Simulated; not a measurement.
## I(V) of W(100) / 1 layer NaF / W(100)

Wanted: I(V), the biased transmission and the potential profile of W(100) / 1 layer NaF / W(100).

Main program and level: unnamed code; plane-wave DFT, PBE+D3(BJ), PAW files; relaxation of a short slab with its lowest layers held; PAW set soft_1, in the first sound run; inputs show where later runs differ.

### 1. Set-up

The cell holds 10 atoms: 8 W, 1 F and 1 Na. Its edges and angles: a = 3.165 Å, b = 3.165 Å, c = 30.294 Å, α = 90.0°, β = 90.0°, γ = 90.0°. It derives from NaF and W. Vacuum lies along c.

### 2. Relaxing the junction's middle

The distances at the junction aren't known in advance. A short slab of four layers a side finds them cheaply; its lowest layers are held. D3(BJ) dispersion is added in case the barrier binds weakly; it also acts between the metal's atoms, where it tends to overbind.

Input file input.yaml:

```yaml
crystal:
  lattice:
    - [3.1648, 0.0, 0.0]
    - [0.0, 3.1648, 0.0]
    - [0.0, 0.0, 30.2944]
  atoms:
    - { symbol: W, position: [0.5, 0.5, 0.1980564065] }
    - { symbol: W, position: [0.0, 0.0, 0.2502904827] }
    - { symbol: W, position: [0.5, 0.5, 0.302524559] }
    - { symbol: W, position: [0.0, 0.0, 0.3547586353] }
    - { symbol: F, position: [0.0, 0.0, 0.4504858984] }
    - { symbol: Na, position: [0.5, 0.5, 0.4504858984] }
    - { symbol: W, position: [0.0, 0.0, 0.5462131615] }
    - { symbol: W, position: [0.5, 0.5, 0.5984472378] }
    - { symbol: W, position: [0.0, 0.0, 0.650681314] }
    - { symbol: W, position: [0.5, 0.5, 0.7029153903] }
kpoints:
  mp_grid: { grid: [8, 8, 1] }
hamiltonian:
  xc: pbe
  dispersion: d3bj
  pseudopotentials: { kind: paw, paw: { folder: soft_1 } }
scf:
  occupations: { method: fermi_dirac, width: 0.1 }
relax:
  f_tol: 0.03
  max_steps: 80
  constraints: [{ sites: [0, 1] }]
output:
  write_potential: true
  write_density: true
  volumetric_format: npy
```

On the command line:

```
$ dft run input.yaml --threads 4 --pin off --max-ram 15360MiB --backend cpu --events-out ev --progress --plain --runs-dir out
```

Numbers of over 12 decimals in the logs are rounded to 6 here.

What it wrote:

```text
Warning: crystal.symmetry: narrowed to the stabiliser of the relax constraints — unitary ops 16 → 8; lowered at sites 0, 1, 8, 9 (the operations that carried what is held of a site onto what its image site leaves free; the constrained walk keeps no symmetry that its constraints do not admit)
Engine: dft, aarch64-unknown-linux-gnu
Pseudopotentials: kind: paw
Pseudopotential: W, paw, valence charge 14, recommended cutoff 420 eV (normal), soft_1/W.paw
Pseudopotential: F, paw, valence charge 7, recommended cutoff 420 eV (normal), soft_1/F.paw
Pseudopotential: Na, paw, valence charge 9, recommended cutoff 420 eV (normal), soft_1/Na.paw
Functional definition: PBE
  parameter kappa = 0.804
  parameter beta = 0.066725
  exchange = pbe_x(kappa = kappa, mu = beta*pi^2/3)
  correlation = pbe_c(beta = beta)
Crystal: 10 atoms, lattice volume = 303.427 Å³
Basis set: ecut = 420 eV, 5973 PW (Γ), exchange–correlation on 48×48×432 points (8 copies of the dense FFT grid, shifted against one another)
Bands: 77, of which v1, the nominal top of the filled ones, is band 64 counted from 1 (63 counted from 0)
Symmetry: 8 space group operations
k-points: 15 of 64
Non-local potential: W, projectors of the file, l = 0: 3, l = 1: 2, l = 2: 2, l = 3: 1
Non-local potential: F, projectors of the file, l = 0: 2, l = 1: 2, l = 2: 1
Non-local potential: Na, projectors of the file, l = 0: 3, l = 1: 2, l = 2: 1
PAW form: soft (Blöchl's): semilocal exchange-correlation on the pseudo side does not see the compensation charge
PAW one-centre angular grid: W, 590 points (default); XC on 64 Gauss nodes
PAW one-centre angular grid: F, 110 points (default); XC on 64 Gauss nodes
PAW one-centre angular grid: Na, 110 points (default); XC on 64 Gauss nodes
Initial density: superposition of atomic densities (neutral atoms: chi_scale 0, normalization atom)
Initial wavefunctions: pseudopotential atomic-orbital guess
Functional: x = pbe(κ = 0.804, μ = 0.219515), c = pbe(β = 0.066725)
SCF iter   1: F=—  HF=-85385.236979 eV  |F-HF|=—  |Δ(HF+E_count)|=         —  Δρ=6.15e-2  dr2=5.67e1  ethr=3.10e-3  ⟨swp⟩=8.2  Hψ=4944  notcnv=0
preconditioner: auto → LDOS  [metal: Δε(μ)=0.076 eV  Ē_g=5.246 eV  σ=0.100 eV  W_gap=0.18  n_scr=74 (ndim 8)  ℏωp=15.7 eV  f_vac=0.374  D(μ)=7.16/eV (n_scr^D=38)  β→1.0]
SCF iter   2: F=—  HF=-85383.855821 eV  |F-HF|=—  |Δ(HF+E_count)|=    1.38e0  Δρ=7.38e-2  dr2=1.03e2  ethr=3.10e-3  ⟨swp⟩=6.4  Hψ=3562  notcnv=0  defer=1
SCF iter   3: F=—  HF=-85378.744496 eV  |F-HF|=—  |Δ(HF+E_count)|=    5.11e0  Δρ=1.03e-2  dr2=1.55e0  ethr=3.10e-3  ⟨swp⟩=4.4  Hψ=3132  notcnv=0  defer=3
SCF iter   4: F=—  HF=-85378.648860 eV  |F-HF|=—  |Δ(HF+E_count)|=   9.56e-2  Δρ=2.90e-3  dr2=1.02e-1  ethr=1.21e-3  ⟨swp⟩=2.8  Hψ=1911  notcnv=0  defer=1
SCF iter   5: F=—  HF=-85378.644919 eV  |F-HF|=—  |Δ(HF+E_count)|=   3.94e-3  Δρ=1.76e-3  dr2=4.71e-2  ethr=8.00e-5  ⟨swp⟩=2.0  Hψ=1600  notcnv=0  defer=1
SCF iter   6: F=—  HF=-85378.644487 eV  |F-HF|=—  |Δ(HF+E_count)|=   4.32e-4  Δρ=4.97e-4  dr2=6.69e-3  ethr=3.68e-5  ⟨swp⟩=1.9  Hψ=1213  notcnv=0  defer=1
SCF iter   7: F=—  HF=-85378.644585 eV  |F-HF|=—  |Δ(HF+E_count)|=   9.86e-5  Δρ=1.69e-4  dr2=3.97e-4  ethr=5.22e-6  ⟨swp⟩=2.0  Hψ=1401  notcnv=0  defer=1
SCF iter   8: F=—  HF=-85378.644609 eV  |F-HF|=—  |Δ(HF+E_count)|=   2.38e-5  Δρ=1.64e-4  dr2=1.21e-4  ethr=3.10e-7  ⟨swp⟩=2.9  Hψ=1676  notcnv=0  defer=1
SCF iter   9: F=—  HF=-85378.644599 eV  |F-HF|=—  |Δ(HF+E_count)|=   1.00e-5  Δρ=3.05e-5  dr2=2.72e-5  ethr=9.44e-8  ⟨swp⟩=2.0  Hψ=1387  notcnv=0  defer=1
SCF iter  10: F=-85378.644599 eV  HF=-85378.644600 eV  |F-HF|=7.89e-7  |Δ(HF+E_count)|=   8.32e-7  Δρ=1.13e-5  dr2=1.04e-6  ethr=1.76e-8  ⟨swp⟩=12.7  Hψ=9932  notcnv=0
SCF 1 converged in 10 iterations: F = -85378.644599 eV  dr2 = 1.04e-6
  greatest PAW one-centre occupation: 0.999 electrons in one spin orbital (limit 2), on the W atom at site 8 (counted from 0), in its partial waves of l = 0
relax step   1: F+E_penalty+E_count = -85378.64459924 eV  Δ(F+E_penalty+E_count) = +0.000e0 eV  max|allowed force component| = 1.832e0 eV/Å  Δτ_max = 0.0000 Å  (10 SCF iters, dr2 threshold 2.25e-5 eV, accepted)
Initial density: handed on by an earlier stage of this run
Initial wavefunctions: those handed on with the density
SCF iter   1: F=—  HF=-85379.225969 eV  |F-HF|=—  |Δ(HF+E_count)|=         —  Δρ=1.72e-2  dr2=6.77e0  ethr=3.10e-3  ⟨swp⟩=6.0  Hψ=2953  notcnv=0
preconditioner: auto → LDOS  [metal: Δε(μ)=0.015 eV  Ē_g=4.673 eV  σ=0.100 eV  W_gap=0.04  n_scr=74 (ndim 8)  ℏωp=15.7 eV  f_vac=0.385  D(μ)=9.59/eV (n_scr^D=74)  β→1.0]
SCF iter   2: F=—  HF=-85379.099580 eV  |F-HF|=—  |Δ(HF+E_count)|=   1.26e-1  Δρ=6.78e-3  dr2=4.17e-1  ethr=3.10e-3  ⟨swp⟩=2.0  Hψ=1822  notcnv=0
SCF iter   3: F=—  HF=-85379.056760 eV  |F-HF|=—  |Δ(HF+E_count)|=   4.28e-2  Δρ=3.30e-3  dr2=8.05e-2  ethr=3.26e-4  ⟨swp⟩=2.2  Hψ=2020  notcnv=0
SCF iter   4: F=—  HF=-85379.043681 eV  |F-HF|=—  |Δ(HF+E_count)|=   1.31e-2  Δρ=4.99e-4  dr2=1.33e-3  ethr=6.29e-5  ⟨swp⟩=2.2  Hψ=1836  notcnv=0
SCF iter   5: F=—  HF=-85379.043743 eV  |F-HF|=—  |Δ(HF+E_count)|=   6.25e-5  Δρ=2.29e-4  dr2=2.41e-4  ethr=1.04e-6  ⟨swp⟩=2.9  Hψ=1861  notcnv=0
SCF iter   6: F=-85379.043771 eV  HF=-85379.043790 eV  |F-HF|=1.98e-5  |Δ(HF+E_count)|=   4.71e-5  Δρ=7.91e-5  dr2=3.91e-5  ethr=7.81e-8  ⟨swp⟩=12.0  Hψ=11268  notcnv=0
SCF 2 converged in 6 iterations: F = -85379.043771 eV  dr2 = 3.91e-5
relax step   2: F+E_penalty+E_count = -85379.04377065 eV  Δ(F+E_penalty+E_count) = -3.992e-1 eV  max|allowed force component| = 1.279e0 eV/Å  Δτ_max = 0.1945 Å  (6 SCF iters, dr2 threshold 1.00e-4 eV, accepted)
SCF iter   1: F=—  HF=-85379.453270 eV  |F-HF|=—  |Δ(HF+E_count)|=         —  Δρ=1.85e-2  dr2=1.03e1  ethr=3.10e-3  ⟨swp⟩=5.7  Hψ=3018  notcnv=0
preconditioner: auto → LDOS  [metal: Δε(μ)=0.067 eV  Ē_g=4.628 eV  σ=0.100 eV  W_gap=0.16  n_scr=74 (ndim 8)  ℏωp=15.7 eV  f_vac=0.389  D(μ)=9.45/eV (n_scr^D=74)  β→1.0]
SCF iter   2: F=—  HF=-85379.251207 eV  |F-HF|=—  |Δ(HF+E_count)|=   2.02e-1  Δρ=7.17e-3  dr2=9.22e-1  ethr=3.10e-3  ⟨swp⟩=2.0  Hψ=1482  notcnv=0  defer=1
SCF iter   3: F=—  HF=-85379.216731 eV  |F-HF|=—  |Δ(HF+E_count)|=   3.45e-2  Δρ=2.93e-3  dr2=8.67e-2  ethr=7.20e-4  ⟨swp⟩=2.1  Hψ=1735  notcnv=0  defer=1
SCF iter   4: F=—  HF=-85379.210396 eV  |F-HF|=—  |Δ(HF+E_count)|=   6.33e-3  Δρ=5.75e-4  dr2=1.15e-3  ethr=6.78e-5  ⟨swp⟩=2.0  Hψ=1568  notcnv=0  defer=1
SCF iter   5: F=—  HF=-85379.210226 eV  |F-HF|=—  |Δ(HF+E_count)|=   1.70e-4  Δρ=2.26e-4  dr2=2.63e-4  ethr=8.98e-7  ⟨swp⟩=3.0  Hψ=1990  notcnv=0  defer=1
SCF iter   6: F=-85379.210224 eV  HF=-85379.210238 eV  |F-HF|=1.34e-5  |Δ(HF+E_count)|=   1.15e-5  Δρ=5.63e-5  dr2=2.63e-5  ethr=7.81e-8  ⟨swp⟩=12.1  Hψ=11110  notcnv=0
SCF 3 converged in 6 iterations: F = -85379.210224 eV  dr2 = 2.63e-5
relax step   3: F+E_penalty+E_count = -85379.21022438 eV  Δ(F+E_penalty+E_count) = -1.665e-1 eV  max|allowed force component| = 3.323e-1 eV/Å  Δτ_max = 0.1943 Å  (6 SCF iters, dr2 threshold 1.00e-4 eV, accepted)
[...]
relax step   4: F+E_penalty+E_count = -85379.31250040 eV  Δ(F+E_penalty+E_count) = -1.023e-1 eV  max|allowed force component| = 3.349e-1 eV/Å  Δτ_max = 0.1948 Å  (7 SCF iters, dr2 threshold 7.45e-6 eV, accepted)
[...]
relax step   5: F+E_penalty+E_count = -85379.49029837 eV  Δ(F+E_penalty+E_count) = -1.778e-1 eV  max|allowed force component| = 5.784e-1 eV/Å  Δτ_max = 0.1932 Å  (8 SCF iters, dr2 threshold 7.57e-6 eV, accepted)
[...]
relax step   6: F+E_penalty+E_count = -85379.51571681 eV  Δ(F+E_penalty+E_count) = -2.542e-2 eV  max|allowed force component| = 1.661e0 eV/Å  Δτ_max = 0.1942 Å  (6 SCF iters, dr2 threshold 1.00e-4 eV, accepted)
[...]
relax step   7: F+E_penalty+E_count = -85379.64695844 eV  Δ(F+E_penalty+E_count) = -1.312e-1 eV  max|allowed force component| = 3.151e-1 eV/Å  Δτ_max = 0.1945 Å  (6 SCF iters, dr2 threshold 1.00e-4 eV, accepted)
[...]
relax step   8: F+E_penalty+E_count = -85379.65699521 eV  Δ(F+E_penalty+E_count) = -1.004e-2 eV  max|allowed force component| = 1.663e-1 eV/Å  Δτ_max = 0.1944 Å  (6 SCF iters, dr2 threshold 6.21e-6 eV, accepted)
[...]
relax step   9: F+E_penalty+E_count = -85379.66063044 eV  Δ(F+E_penalty+E_count) = -3.635e-3 eV  max|allowed force component| = 5.274e-2 eV/Å  Δτ_max = 0.0609 Å  (6 SCF iters, dr2 threshold 1.73e-6 eV, accepted)
SCF iter   1: F=—  HF=-85379.660655 eV  |F-HF|=—  |Δ(HF+E_count)|=         —  Δρ=7.13e-4  dr2=1.93e-2  ethr=7.67e-5  ⟨swp⟩=2.0  Hψ=1688  notcnv=0
preconditioner: auto → LDOS  [metal: Δε(μ)=0.020 eV  Ē_g=4.891 eV  σ=0.100 eV  W_gap=0.05  n_scr=74 (ndim 8)  ℏωp=15.7 eV  f_vac=0.406  D(μ)=10.74/eV (n_scr^D=84)  β→1.0]
SCF iter   2: F=—  HF=-85379.660387 eV  |F-HF|=—  |Δ(HF+E_count)|=   2.68e-4  Δρ=1.95e-4  dr2=3.83e-4  ethr=1.51e-5  ⟨swp⟩=1.1  Hψ=1340  notcnv=0
SCF iter   3: F=—  HF=-85379.660381 eV  |F-HF|=—  |Δ(HF+E_count)|=   6.32e-6  Δρ=1.20e-4  dr2=1.96e-4  ethr=2.99e-7  ⟨swp⟩=2.7  Hψ=1872  notcnv=0
SCF iter   4: F=—  HF=-85379.660357 eV  |F-HF|=—  |Δ(HF+E_count)|=   2.34e-5  Δρ=1.79e-5  dr2=3.17e-6  ethr=1.53e-7  ⟨swp⟩=2.0  Hψ=1523  notcnv=0
SCF iter   5: F=—  HF=-85379.660727 eV  |F-HF|=—  |Δ(HF+E_count)|=   3.70e-4  Δρ=1.01e-5  dr2=1.33e-6  ethr=2.47e-9  ⟨swp⟩=3.0  Hψ=2502  notcnv=0
SCF iter   6: F=-85379.660727 eV  HF=-85379.660727 eV  |F-HF|=5.74e-8  |Δ(HF+E_count)|=   1.16e-7  Δρ=2.88e-6  dr2=8.40e-8  ethr=7.81e-11  ⟨swp⟩=10.0  Hψ=9072  notcnv=0
SCF 10 converged in 6 iterations: F = -85379.660727 eV  dr2 = 8.40e-8
relax step  10: F+E_penalty+E_count = -85379.66072727 eV  Δ(F+E_penalty+E_count) = -9.683e-5 eV  max|allowed force component| = 2.615e-2 eV/Å  Δτ_max = 0.0060 Å  (6 SCF iters, accepted)
NSCF: frozen V_eff on 15 k-points
the search or the solves at the SCF's close seem to have found levels that the self-consistency loop had missed (the run counts 1). By its estimate they hold under 1e-12 electrons; where the run keeps them, the occupations were computed again with them
WARN: The output density's exchange-correlation potential varies sharply where the density is thin. Do not read a vacuum level from v_tot or v_xc, or from such a field of the output density. On a cell that repeats whose density bears no net charge and no dipole along the vacuum's axis use v_es (v_loc + v_h of the components); under efield.dipole_correction with no amplitude use v_es + v_field, which holds any externa [...]
SCF converged after 6 iterations
Free energy (F): -85379.660727 eV
Harris-Foulkes:  -85379.660727 eV  (|F-HF|=5.74e-8)
Internal energy: -85379.311548 eV  (E = F + TS)
E sigma→0 (E₀):  -85379.486137 eV
Entropy (-TS):   -0.349180 eV (-34.918 meV/atom)
Fermi energy:    7.815749 eV
--- Per-component energies (eV) ---
  E_band       = -2467.616558
  E_kinetic    = 3680.437741
  E_local      = -154735.650824  (includes V_loc(G=0)·N_el)
  E_nonlocal   = 167.492727
  E_hartree    = 75939.160407
  E_xc         = -2247.539995
  E_vxc        = -1986.211628  (∫ρ·V_xc dr)
  E_paw        = -69121.516155  (= ΣΔE_a)
  E_vpaw       = -1471.967203  (= ΣTr[D̂ρ^β])
  E_aug_tail   = 0.001982  (compensation charges beyond the density's cutoff)
  E_ewald      = 60942.633587
  E_disp       = -4.331016  (pairwise vdW)
  E_smearing   = -0.349180  (= −TS)
  E_closure    = -0.000000  (closes the sum)
  Σ components = -85379.660727   (vs F -85379.660727, Δ=0.00e0)
--- Forces (eV/Å), atoms counted from 1 ---
  atom   1  W      0.00000000     0.00000000     1.90372464
  atom   2  W      0.00000000     0.00000000    -1.90923598
  atom   3  W     -0.00000000     0.00000000     0.02615222
  atom   4  W      0.00000000     0.00000000    -0.01846064
  atom   5  F      0.00000000     0.00000000    -0.00013544
  atom   6  Na     0.00000000     0.00000000     0.00062403
  atom   7  W      0.00000000     0.00000000    -0.00346832
  atom   8  W      0.00000000     0.00000000    -0.00430670
  atom   9  W      0.00000000     0.00000000     0.00672155
  atom  10  W      0.00000000     0.00000000    -0.00177571
  max |Σ_I F_I| component: 1.60e-4 eV/Å
--- Band table (eV; the first three rows and the last of 15) ---
  k-point 0: bands = [... 60 lower, 7.5607, 7.5828, 7.6164, 7.6451, 7.6451, 7.7125, 7.7125, 8.0280, ... 9 higher]
  k-point 1: bands = [... 60 lower, 7.3746, 7.7059, 7.7853, 7.8314, 7.8434, 7.8873, 8.0450, 8.1466, ... 9 higher]
  k-point 2: bands = [... 60 lower, 7.2102, 7.2176, 7.6234, 7.6304, 7.6315, 7.7779, 8.5195, 8.6294, ... 9 higher]
  k-point 14: bands = [... 60 lower, 9.1603, 9.1603, 9.3695, 9.3695, 9.7418, 9.8210, 9.8430, 10.2784, ... 9 higher]
--- Relaxed structure (10 steps of the walk, 10 accepted, 0 SCFs on fresh bases) ---
  F+E_penalty+E_count = -85379.66072727 eV   max|allowed force component| = 2.615e-2 eV/Å
  atoms:
    - { symbol: W, position: [0.5, 0.5, 0.198056] }
    - { symbol: W, position: [0.0, 0.0, 0.25029048274] }
    - { symbol: W, position: [0.5, 0.5, 0.304871] }
    - { symbol: W, position: [0, 0.0, 0.350870] }
    - { symbol: F, position: [0, 0.0, 0.455775] }
    - { symbol: Na, position: [0.5, 0.5, 0.437362] }
    - { symbol: W, position: [0, 0.0, 0.526324] }
    - { symbol: W, position: [0.5, 0.5, 0.571648] }
    - { symbol: W, position: [0, 0.0, 0.628912] }
    - { symbol: W, position: [0.5, 0.5, 0.673862] }
```

Elapsed: 89 s, on 4 threads of Arm Neoverse V1, shared host; peak memory 0.91 GiB.

The steps of the relaxation:

```tsv
step	energy less that of the first step (eV)	largest force component (eV/Å)
1	0.0000	1.8316
2	-0.3992	1.2788
3	-0.5656	0.3323
4	-0.6679	0.3349
5	-0.8457	0.5784
6	-0.8711	1.6611
7	-1.0024	0.3151
8	-1.0124	0.1663
9	-1.0160	0.0527
10	-1.0161	0.0262
```

The atoms that moved most (Å):

```tsv
atom	dx	dy	dz	length
W10	0.000	0.000	-0.880	0.880
W8	0.000	0.000	-0.812	0.812
W9	0.000	0.000	-0.659	0.659
W7	0.000	0.000	-0.603	0.603
Na6	0.000	0.000	-0.398	0.398
F5	0.000	0.000	0.160	0.160
W4	0.000	0.000	-0.118	0.118
W3	0.000	0.000	0.071	0.071
```

This step gave:

```yaml
free_energy: -85379.6607 eV
energy_at_zero_smearing: -85379.4861 eV
fermi_energy: 7.816 eV
```

One spacing between layers goes from 2.90 Å at the start to 2.14 Å. The largest force component on a free atom ends at 0.026 eV/Å, under the tolerance of 0.03, after 10 steps.

(Continued in part 2 of 2.)

[Logs are printed without paths, hosts, clocks, repeated set-up lines and the standing remarks that a program may print on its own settings, such as how far it seeks lower states.]

[Hosts, paths, dates, database ids (printed as entryN), source tags and the programs' standing remarks are cut or masked in the printed files.]
